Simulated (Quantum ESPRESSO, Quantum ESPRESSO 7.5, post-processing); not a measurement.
# GaP/InP(110) interfaces: a series in the in-plane cubic lattice constant

Wanted: a table for GaP/InP(110) interfaces against the in-plane cubic lattice constant, and what can be fitted to it.

Method: plane-wave DFT, LDA, GBRV ultrasoft pseudopotentials, in Quantum ESPRESSO 7.5.

Most raw output is cut from this account.

**1. The structure**

The structure is orthorhombic, space group Imm2 (No. 44). Conventional cell: a = 3.798 Å, b = 3.851 Å, c = 5.371 Å, α = 90.00°, β = 90.00°, γ = 90.00°. Nearest to Ga lie 4 P at 2.33 to 2.35 Å. P has 4 Ga at 2.33 to 2.35 Å nearest. Farther neighbours are not listed.

Set-up: Each bulk cell keeps the common in-plane lattice and relaxes along the normal and in its atoms; the superlattice is stacked from these relaxed cells and held, so that both halves are the crystals whose edges are computed. Edges are hung on the mean electrostatic potential over one period in the middle of each half. Fermi-Dirac smearing of 0.002 Ry; edges are taken by band count, which loses its meaning where this level closes a crystal's gap.

Members 5.52, 5.594, 5.669 and 5.744 took the same steps and show in the table alone.

**2. Variable-cell relaxation, 5.371 Å**

What the set-up leaves free in this member is relaxed.

m0.first.relax.in reads:

```
&control
  prefix = 'm0.first.relax'
  outdir = './out'
  pseudo_dir = './pseudo'
  nstep = 70
  forc_conv_thr = 0.0004
  calculation = 'vc-relax'
/
&system
  ibrav = 0
  nat = 4
  ntyp = 2
  ecutwfc = 48
  ecutrho = 240
  occupations = 'smearing'
  smearing = 'fd'
  degauss = 0.002
/
&electrons
  conv_thr = 1e-09
  mixing_beta = 0.4
  electron_maxstep = 120
/
&ions
/
&cell
  cell_dofree = 'z'
  press_conv_thr = 0.4
/
ATOMIC_SPECIES
  Ga  69.7230  ga_lda_v1.4.uspp.F.UPF
  P   30.9738  p_lda_v1.5.uspp.F.UPF
CELL_PARAMETERS angstrom
  5.37100000000000 0.00000000000000 0.00000000000000
  0.00000000000000 3.79787052175295 0.00000000000000
  0.00000000000000 0.00000000000000 3.85066092200531
ATOMIC_POSITIONS crystal
  Ga  0.000000000000 0.000000000000 0.000000000000
  P   0.250000000000 0.500000000000 0.000000000000
  Ga  0.500000000000 0.500000000000 0.500000000000
  P   0.750000000000 0.000000000000 0.500000000000
K_POINTS automatic
  3 4 4 0 0 0
```

The run is started by

```sh
$ OMP_NUM_THREADS=1 mpirun -n 4 pw.x -nk 2 -in m0.first.relax.in > m0.first.relax.out
```

Wall time 45 s (4 MPI ranks of Arm Neoverse V1, shared host); peak memory 0.35 GiB.

Relaxation path:

| step | energy less that of the first step (eV) | largest force (eV/Å) | volume (Å³) |
| --- | --- | --- | --- |
| 1 | 0.0000 | 0.1114 | 78.55 |
| 2 | -0.0019 | 0.0473 | 78.36 |
| 3 | -0.0026 | 0.0155 | 78.16 |
| 4 | -0.0026 | 0.0120 | 78.14 |
| 5 | -0.0026 | 0.0064 | 78.11 |
| 6 | -0.0018 | 0.0065 | 78.11 |

| cell as run | before | after | change |
| --- | --- | --- | --- |
| a (Å) | 5.371 | 5.371 | +0.0 % |
| b (Å) | 3.798 | 3.798 | +0.0 % |
| c (Å) | 3.851 | 3.829 | -0.6 % |
| volume (Å³/atom) | 19.64 | 19.53 | -0.6 % |

Final coordinates:

```xyz
4
Lattice="5.3710 0.0000 0.0000 0.0000 3.7979 0.0000 0.0000 0.0000 3.8294" Properties=species:S:1:pos:R:3 pbc="T T T"
Ga   -0.0036    0.0000    0.0000
P     1.3463    1.8989    0.0000
Ga    2.6819    1.8989    1.9147
P     4.0318    0.0000    1.9147
```

 The last row is no step: it is a fresh SCF in the final cell with a new plane-wave basis, +1 meV from the row before.

Numbers from this step:

- free energy: -11717.0041 eV
- Fermi energy: 8.682 eV

**3. SCF with pw.x, 5.371 Å**

A bulk run at that cell gives the reference energy and levels.

m0.first.bulk.in reads:

```
&control
  prefix = 'm0.first.bulk'
  outdir = './out'
  pseudo_dir = './pseudo'
  calculation = 'scf'
  tprnfor = .true.
/
&system
  ibrav = 0
  nat = 4
  ntyp = 2
  ecutwfc = 40
  ecutrho = 200
  occupations = 'smearing'
  smearing = 'fd'
  degauss = 0.002
  nbnd = 28
/
&electrons
  conv_thr = 1e-09
  mixing_beta = 0.4
  electron_maxstep = 120
/
ATOMIC_SPECIES
  Ga  69.7230  ga_lda_v1.4.uspp.F.UPF
  P   30.9738  p_lda_v1.5.uspp.F.UPF
CELL_PARAMETERS angstrom
  5.37100000000000 0.00000000000000 0.00000000000000
  0.00000000000000 3.79787052200000 0.00000000000000
  0.00000000000000 0.00000000000000 3.82939854600000
ATOMIC_POSITIONS crystal
  Ga  -0.000666634800 0.000000000000 0.000000000000
  P   0.250666619500 0.500000000000 0.000000000000
  Ga  0.499333394700 0.500000000000 0.500000000000
  P   0.750666620600 0.000000000000 0.500000000000
K_POINTS automatic
  6 8 8 0 0 0
```

The run is started by

```sh
$ OMP_NUM_THREADS=1 mpirun -n 4 pw.x -nk 4 -in m0.first.bulk.in > m0.first.bulk.out
```

Elapsed: 38 s, on 4 MPI ranks; peak memory 0.4 GiB; 2.5 min of CPU time.

Numbers from this step:

| Item | Value |
| --- | --- |
| free energy | -11717.0423 eV |
| Fermi energy | 8.547 eV |
| valence top, on the run's zero | 7.991 eV |
| conduction bottom, on the run's zero | 9.311 eV |
| gap by band count | 1.320 eV |

**4. Electrostatic potential, 5.371 Å**

plot_num = 11 writes the bare and Hartree potential, from which vacuum levels or, in a crystal, the mean potential are read.

m0.first.bulk.pot.in reads:

```
&inputpp
  prefix = 'm0.first.bulk'
  outdir = './out'
  filplot = 'm0.first.bulk.pot.dat'
  plot_num = 11
/
```

The run is started by

```sh
$ OMP_NUM_THREADS=1 mpirun -n 4 pp.x -in m0.first.bulk.pot.in > m0.first.bulk.pot.out
```

Run time: 0.86 s. Hardware: 4 MPI ranks; peak memory 0.09 GiB.

Electrostatic potential energy of an electron; zero at the highest filled level of the SCF mesh. Potential energy, planar mean against z:

z (Å), potential energy, planar mean (eV) and a bar from the least value:
```
     0.00      -10.1 
     0.11       -9.8 #
     0.21       -8.9 ####
     0.32       -7.4 ########
     0.43       -5.7 #############
     0.53       -3.8 ###################
     0.64       -2.2 ########################
     0.74       -1.0 ###########################
     0.85       -0.2 #############################
     0.96        0.0 ##############################
     1.06       -0.2 #############################
     1.17       -1.0 ###########################
     1.28       -2.2 ########################
     1.38       -3.8 ###################
     1.49       -5.7 #############
     1.60       -7.4 ########
     1.70       -8.9 ####
     1.81       -9.8 #
     1.91      -10.1 
     2.02       -9.8 #
     2.13       -8.9 ####
     2.23       -7.4 ########
     2.34       -5.7 #############
     2.45       -3.8 ###################
     2.55       -2.2 ########################
     2.66       -1.0 ###########################
     2.77       -0.2 #############################
     2.87        0.0 ##############################
     2.98       -0.2 #############################
     3.08       -1.0 ###########################
     3.19       -2.2 ########################
     3.30       -3.8 ###################
     3.40       -5.7 #############
     3.51       -7.4 ########
     3.62       -8.9 ####
     3.72       -9.8 #
```

**5. Variable-cell relaxation, 5.371 Å**

System of this step: InP, held at a = 5.371 Å in the (110) plane. Symmetry: Imm2, No. 44, orthorhombic system. Conventional cell: a = 3.798 Å, b = 4.350 Å, c = 5.371 Å, α = 90.00°, β = 90.00°, γ = 90.00°. Nearest to In lie 4 P at 2.33 to 2.56 Å. Nearest to P lie 4 In at 2.33 to 2.56 Å. Farther neighbours are not listed.

m0.relax.in reads:

```
&control
  prefix = 'm0.relax'
  outdir = './out'
  pseudo_dir = './pseudo'
  nstep = 70
  forc_conv_thr = 0.0004
  calculation = 'vc-relax'
/
&system
  ibrav = 0
  nat = 4
  ntyp = 2
  ecutwfc = 48
  ecutrho = 240
  occupations = 'smearing'
  smearing = 'fd'
  degauss = 0.002
/
&electrons
  conv_thr = 1e-09
  mixing_beta = 0.4
  electron_maxstep = 120
/
&ions
/
&cell
  cell_dofree = 'z'
  press_conv_thr = 0.4
/
ATOMIC_SPECIES
  In  114.8180  in_lda_v1.4.uspp.F.UPF
  P   30.9738  p_lda_v1.5.uspp.F.UPF
CELL_PARAMETERS angstrom
  5.37100000000000 0.00000000000000 0.00000000000000
  0.00000000000000 3.79787052175295 0.00000000000000
  0.00000000000000 0.00000000000000 4.35046068266800
ATOMIC_POSITIONS crystal
  In  0.000000000000 0.000000000000 0.000000000000
  P   0.250000000000 0.500000000000 0.000000000000
  In  0.500000000000 0.500000000000 0.500000000000
  P   0.750000000000 0.000000000000 0.500000000000
K_POINTS automatic
  3 4 4 0 0 0
```

The run is started by

```sh
$ OMP_NUM_THREADS=1 mpirun -n 4 pw.x -nk 2 -in m0.relax.in > m0.relax.out
```

The job ended after 57 s (4 MPI ranks; peak memory 0.37 GiB).

Step by step:

| step | energy less that of the first step (eV) | largest force (eV/Å) | volume (Å³) |
| --- | --- | --- | --- |
| 1 | 0.0000 | 1.8358 | 88.74 |
| 2 | -0.2177 | 0.9989 | 88.31 |
| 3 | -0.3190 | 0.2105 | 88.31 |
| 4 | -0.3365 | 0.0136 | 88.92 |
| 5 | -0.3469 | 0.0782 | 89.84 |
| 6 | -0.3491 | 0.0345 | 90.29 |
| 7 | -0.3492 | 0.0052 | 90.36 |
| 8 | -0.3525 | 0.0052 | 90.36 |

| cell as run | before | after | change |
| --- | --- | --- | --- |
| a (Å) | 5.371 | 5.371 | +0.0 % |
| b (Å) | 3.798 | 3.798 | +0.0 % |
| c (Å) | 4.350 | 4.430 | +1.8 % |
| volume (Å³/atom) | 22.19 | 22.59 | +1.8 % |

The atoms that moved most (Å, as changes of fractional coordinates times the final cell):

| atom | dx | dy | dz | length |
| --- | --- | --- | --- | --- |
| In3 | -0.102 | 0.000 | 0.000 | 0.102 |
| P4 | 0.102 | 0.000 | 0.000 | 0.102 |
| P2 | 0.102 | 0.000 | 0.000 | 0.102 |
| In1 | -0.102 | 0.000 | 0.000 | 0.102 |

The relaxed structure:

```xyz
4
Lattice="5.3710 0.0000 0.0000 0.0000 3.7979 0.0000 0.0000 0.0000 4.4299" Properties=species:S:1:pos:R:3 pbc="T T T"
In   -0.1022    0.0000    0.0000
P     1.4449    1.8989    0.0000
In    2.5833    1.8989    2.2150
P     4.1304    0.0000    2.2150
```

 The last row is no step: it is a fresh SCF in the final cell with a new plane-wave basis, -3 meV from the row before.

This step gave:

```
free energy  : -4045.9698 eV
Fermi energy : 8.524 eV
```

**6. SCF with pw.x, 5.371 Å**

m0.bulk.in reads:

```
&control
  prefix = 'm0.bulk'
  outdir = './out'
  pseudo_dir = './pseudo'
  calculation = 'scf'
  tprnfor = .true.
/
&system
  ibrav = 0
  nat = 4
  ntyp = 2
  ecutwfc = 40
  ecutrho = 200
  occupations = 'smearing'
  smearing = 'fd'
  degauss = 0.002
  nbnd = 22
/
&electrons
  conv_thr = 1e-09
  mixing_beta = 0.4
  electron_maxstep = 120
/
ATOMIC_SPECIES
  In  114.8180  in_lda_v1.4.uspp.F.UPF
  P   30.9738  p_lda_v1.5.uspp.F.UPF
CELL_PARAMETERS angstrom
  5.37100000000000 0.00000000000000 0.00000000000000
  0.00000000000000 3.79787052200000 0.00000000000000
  0.00000000000000 0.00000000000000 4.42992370300000
ATOMIC_POSITIONS crystal
  In  -0.019021341400 0.000000000000 0.000000000000
  P   0.269021471700 0.500000000000 0.000000000000
  In  0.480978228200 0.500000000000 0.500000000000
  P   0.769021641400 0.000000000000 0.500000000000
K_POINTS automatic
  6 8 8 0 0 0
```

The run is started by

```sh
$ OMP_NUM_THREADS=1 mpirun -n 4 pw.x -nk 4 -in m0.bulk.in > m0.bulk.out
```

Wall time 38 s (4 MPI ranks); peak memory 0.41 GiB.

Read from the output:

| Quantity | Value |
| --- | --- |
| free energy | -4045.9290 eV |
| energy at zero smearing | -4045.9287 eV |
| Fermi energy | 8.437 eV |
| valence top, on the run's zero | 8.609 eV |
| conduction bottom, on the run's zero | 8.302 eV |

By band count these two levels touch or overlap: there is no gap, and they are no band edges.

**7. Electrostatic potential, 5.371 Å**

m0.bulk.pot.in reads:

```
&inputpp
  prefix = 'm0.bulk'
  outdir = './out'
  filplot = 'm0.bulk.pot.dat'
  plot_num = 11
/
```

The run is started by

```sh
$ OMP_NUM_THREADS=1 mpirun -n 4 pp.x -in m0.bulk.pot.in > m0.bulk.pot.out
```

Elapsed: 0.87 s, on 4 MPI ranks; peak memory 0.09 GiB; 3.1 s of CPU time.

Electrostatic potential energy of an electron; zero at the Fermi level. The potential energy, planar mean by z:

z (Å), potential energy, planar mean (eV) and a bar from the least value:
```
     0.00      -12.8 
     0.11      -12.4 #
     0.33       -9.6 #######
     0.44       -7.6 ############
     0.55       -5.5 #################
     0.78       -1.9 #########################
     0.89       -0.6 ############################
     1.00        0.1 #############################
     1.22        0.1 #############################
     1.33       -0.6 ############################
     1.44       -1.9 #########################
     1.66       -5.5 #################
     1.77       -7.6 ############
     1.88       -9.6 #######
     2.10      -12.4 #
     2.21      -12.8 
     2.44      -11.3 ###
     2.55       -9.6 #######
     2.66       -7.6 ############
     2.88       -3.5 #####################
     2.99       -1.9 #########################
     3.10       -0.6 ############################
     3.32        0.4 ##############################
     3.43        0.1 #############################
     3.54       -0.6 ############################
     3.77       -3.5 #####################
     3.88       -5.5 #################
     3.99       -7.6 ############
     4.21      -11.3 ###
     4.32      -12.4 #
```

**8. Self-consistent run, 5.371 Å**

The self-consistent run of this member.

System of this step: GaP/InP(110) superlattice, 6 + 6 layers, a = 5.371 Å in the plane. The cell holds 24 atoms: 6 Ga, 12 P and 6 In. Cell: a = 5.371 Å, b = 3.798 Å, c = 24.778 Å, α = 90.0°, β = 90.0°, γ = 90.0°. The structure's axis is c.

m0.scf.in reads:

```
&control
  prefix = 'm0.scf'
  outdir = './out'
  pseudo_dir = './pseudo'
  calculation = 'scf'
  tprnfor = .true.
/
&system
  ibrav = 0
  nat = 24
  ntyp = 3
  ecutwfc = 40
  ecutrho = 200
  occupations = 'smearing'
  smearing = 'fd'
  degauss = 0.002
/
&electrons
  conv_thr = 1e-08
  mixing_beta = 0.4
  electron_maxstep = 160
  mixing_mode = 'TF'
  mixing_ndim = 12
/
ATOMIC_SPECIES
  Ga  69.7230  ga_lda_v1.4.uspp.F.UPF
  P   30.9738  p_lda_v1.5.uspp.F.UPF
  In  114.8180  in_lda_v1.4.uspp.F.UPF
CELL_PARAMETERS angstrom
  5.37100000000000 0.00000000000000 0.00000000000000
  0.00000000000000 3.79787052200000 0.00000000000000
  0.00000000000000 0.00000000000000 24.77796674700000
ATOMIC_POSITIONS crystal
  Ga  -0.000666634800 0.000000000000 0.000000000000
  P   0.250666619500 0.500000000000 0.000000000000
  Ga  0.499333394700 0.500000000000 0.077274269215
  P   0.750666620600 0.000000000000 0.077274269215
  Ga  -0.000666634800 0.000000000000 0.154548538429
  P   0.250666619500 0.500000000000 0.154548538429
  Ga  0.499333394700 0.500000000000 0.231822807644
  P   0.750666620600 0.000000000000 0.231822807644
  Ga  -0.000666634800 0.000000000000 0.309097076859
  P   0.250666619500 0.500000000000 0.309097076859
  Ga  0.499333394700 0.500000000000 0.386371346073
  P   0.750666620600 0.000000000000 0.386371346073
  In  -0.019021341400 0.000000000000 0.463645615288
  P   0.269021471700 0.500000000000 0.463645615288
  In  0.480978228200 0.500000000000 0.553038012740
  P   0.769021641400 0.000000000000 0.553038012740
  In  -0.019021341400 0.000000000000 0.642430410192
  P   0.269021471700 0.500000000000 0.642430410192
  In  0.480978228200 0.500000000000 0.731822807644
  P   0.769021641400 0.000000000000 0.731822807644
  In  -0.019021341400 0.000000000000 0.821215205096
  P   0.269021471700 0.500000000000 0.821215205096
  In  0.480978228200 0.500000000000 0.910607602548
  P   0.769021641400 0.000000000000 0.910607602548
K_POINTS automatic
  4 6 1 0 0 0
```

The run is started by

```sh
$ OMP_NUM_THREADS=1 mpirun -n 4 pw.x -nk 2 -in m0.scf.in > m0.scf.out
```

The job ended after 15 min (4 MPI ranks; peak memory 1.5 GiB; 61 min of CPU time).

Numbers from this step:

- free energy: -47288.5149 eV
- energy at zero smearing: -47288.5137 eV
- Fermi energy: 8.621 eV

**9. Potential by pp.x, 5.371 Å**

m0.pot.in reads:

```
&inputpp
  prefix = 'm0.scf'
  outdir = './out'
  filplot = 'm0.pot.dat'
  plot_num = 11
/
```

The run is started by

```sh
$ OMP_NUM_THREADS=1 mpirun -n 4 pp.x -in m0.pot.in > m0.pot.out
```

Elapsed: 1.5 s, on 4 MPI ranks; peak memory 0.17 GiB.

The potential energy, planar mean oscillates, so the rows of the table below give means over windows of 1 Å about each position, cut where the curve ends. Its maxima inside the range that stand out by 2 % of the span (Å: eV): 0.9: -0.680, 2.9: -0.702, 4.8: -0.730, 6.7: -0.756, 8.6: -0.695, 10.4: -1.37, 12.6: 0.225, 14.8: 0.277, 17.0: 0.229, 19.3: 0.267, 21.5: 0.301, 23.7: 0.722. Its minima: 2.0: -10.7, 3.8: -10.7, 5.7: -10.8, 7.7: -10.8, 9.5: -10.7, 11.5: -13.1, 13.7: -12.9, 15.9: -12.9, 18.1: -12.9, 20.3: -12.9, 22.6: -12.9.

Electrostatic potential energy of an electron; zero at the Fermi level. Table of potential energy, planar mean by z; means over each step:

| z (Å) | potential energy, planar mean (eV) |
| --- | --- |
| 0 | -8.48 |
| 1 | -2.51 |
| 2 | -8.49 |
| 3 | -2.82 |
| 4 | -8.14 |
| 5 | -3.27 |
| 6 | -7.61 |
| 7 | -3.92 |
| 8 | -6.90 |
| 9 | -4.65 |
| 10 | -6.28 |
| 11 | -7.24 |
| 12 | -6.59 |
| 13 | -4.12 |
| 14 | -8.99 |
| 15 | -2.11 |
| 16 | -10.4 |
| 17 | -1.51 |
| 18 | -10.2 |
| 19 | -2.46 |
| 20 | -8.45 |
| 21 | -4.69 |
| 22 | -5.80 |
| 23 | -7.31 |
| 24 | -2.05 |

**10. The line-up**

Bulk edges are hung on the mean potential of each side.

Numbers from this step:

- mean potential in the stack, first crystal: 3.032 eV
- valence top over the bulk's mean potential, first crystal: 4.892 eV
- conduction bottom over the bulk's mean potential, first crystal: 6.212 eV
- slope of the running mean in the stack, first crystal: -0.002155 eV/Å
- period along the stack, first crystal: 3.829 Å
- mean potential in the stack, second crystal: 2.641 eV
- valence top over the bulk's mean potential, second crystal: 6.013 eV
- conduction bottom over the bulk's mean potential, second crystal: 5.706 eV
- slope of the running mean in the stack, second crystal: 0.002255 eV/Å
- period along the stack, second crystal: 4.430 Å

**11. Relaxing cell and ions, 5.445 Å**

System of this step: GaP, held at a = 5.445 Å in the (110) plane. The structure is orthorhombic, space group Imm2 (No. 44). Conventional cell: a = 3.819 Å, b = 3.850 Å, c = 5.445 Å, α = 90.00°, β = 90.00°, γ = 90.00°. Nearest to Ga lie 4 P at 2.35 to 2.36 Å. P has 4 Ga at 2.35 to 2.36 Å nearest. Farther neighbours are not listed.

m1.first.relax.in reads:

```
&control
  prefix = 'm1.first.relax'
  outdir = './out'
  pseudo_dir = './pseudo'
  nstep = 70
  forc_conv_thr = 0.0004
  calculation = 'vc-relax'
/
&system
  ibrav = 0
  nat = 4
  ntyp = 2
  ecutwfc = 48
  ecutrho = 240
  occupations = 'smearing'
  smearing = 'fd'
  degauss = 0.002
/
&electrons
  conv_thr = 1e-09
  mixing_beta = 0.4
  electron_maxstep = 120
/
&ions
/
&cell
  cell_dofree = 'z'
  press_conv_thr = 0.4
/
ATOMIC_SPECIES
  Ga  69.7230  ga_lda_v1.4.uspp.F.UPF
  P   30.9738  p_lda_v1.5.uspp.F.UPF
CELL_PARAMETERS angstrom
  5.44500000000000 0.00000000000000 0.00000000000000
  0.00000000000000 3.85019642356075 0.00000000000000
  0.00000000000000 0.00000000000000 3.81939485217227
ATOMIC_POSITIONS crystal
  Ga  0.000000000000 0.000000000000 0.000000000000
  P   0.250000000000 0.500000000000 0.000000000000
  Ga  0.500000000000 0.500000000000 0.500000000000
  P   0.750000000000 0.000000000000 0.500000000000
K_POINTS automatic
  3 4 4 0 0 0
```

The run is started by

```sh
$ OMP_NUM_THREADS=1 mpirun -n 4 pw.x -nk 2 -in m1.first.relax.in > m1.first.relax.out
```

Wall time 53 s (4 MPI ranks); peak memory 0.35 GiB.

Relaxation path:

| step | energy less that of the first step (eV) | largest force (eV/Å) | volume (Å³) |
| --- | --- | --- | --- |
| 1 | 0.0000 | 0.0584 | 80.07 |
| 2 | -0.0006 | 0.0431 | 79.98 |
| 3 | -0.0011 | 0.0287 | 79.88 |
| 4 | -0.0014 | 0.0064 | 79.72 |
| 5 | -0.0014 | 0.0004 | 79.67 |
| 6 | -0.0007 | 0.0003 | 79.67 |

| cell as run | before | after | change |
| --- | --- | --- | --- |
| a (Å) | 5.445 | 5.445 | +0.0 % |
| b (Å) | 3.850 | 3.850 | +0.0 % |
| c (Å) | 3.819 | 3.800 | -0.5 % |
| volume (Å³/atom) | 20.02 | 19.92 | -0.5 % |

The relaxed structure:

```xyz
4
Lattice="5.4450 0.0000 0.0000 0.0000 3.8502 0.0000 0.0000 0.0000 3.8004" Properties=species:S:1:pos:R:3 pbc="T T T"
Ga    0.0049    0.0000    0.0000
P     1.3564    1.9251    0.0000
Ga    2.7274    1.9251    1.9002
P     4.0789    0.0000    1.9002
```

 The last row is no step: it is a fresh SCF in the final cell with a new plane-wave basis, +1 meV from the row before.

Read from the output:

| Quantity | Value |
| --- | --- |
| free energy | -11716.9948 eV |
| Fermi energy | 8.468 eV |

**12. SCF with pw.x, 5.445 Å**

m1.first.bulk.in reads:

```
&control
  prefix = 'm1.first.bulk'
  outdir = './out'
  pseudo_dir = './pseudo'
  calculation = 'scf'
  tprnfor = .true.
/
&system
  ibrav = 0
  nat = 4
  ntyp = 2
  ecutwfc = 40
  ecutrho = 200
  occupations = 'smearing'
  smearing = 'fd'
  degauss = 0.002
  nbnd = 28
/
&electrons
  conv_thr = 1e-09
  mixing_beta = 0.4
  electron_maxstep = 120
/
ATOMIC_SPECIES
  Ga  69.7230  ga_lda_v1.4.uspp.F.UPF
  P   30.9738  p_lda_v1.5.uspp.F.UPF
CELL_PARAMETERS angstrom
  5.44500000000000 0.00000000000000 0.00000000000000
  0.00000000000000 3.85019642400000 0.00000000000000
  0.00000000000000 0.00000000000000 3.80037571900000
ATOMIC_POSITIONS crystal
  Ga  0.000893796300 0.000000000000 0.000000000000
  P   0.249105993500 0.500000000000 0.000000000000
  Ga  0.500894222900 0.500000000000 0.500000000000
  P   0.749105987300 0.000000000000 0.500000000000
K_POINTS automatic
  6 8 8 0 0 0
```

The run is started by

```sh
$ OMP_NUM_THREADS=1 mpirun -n 4 pw.x -nk 4 -in m1.first.bulk.in > m1.first.bulk.out
```

Wall time 39 s (4 MPI ranks); peak memory 0.4 GiB.

Numbers from this step:

```
free energy                          : -11717.0355 eV
Fermi energy                         : 8.514 eV
valence top, on the run's zero       : 7.759 eV
conduction bottom, on the run's zero : 9.129 eV
gap by band count                    : 1.370 eV
```

(Continued in part 2 of 3.)

[Logs are printed without paths, hosts, clocks, repeated set-up lines and the standing remarks that a program may print on its own settings, such as how far it seeks lower states.]

[Hosts, paths, dates, database ids (printed as entryN), source tags and the programs' standing remarks are cut or masked in the printed files.]

[Maps of the electrostatic potential energy from the unnamed code leave out the sawtooth potential of an applied field or a dipole correction, so their vacuum need not be flat; planar profiles and work functions include it.]
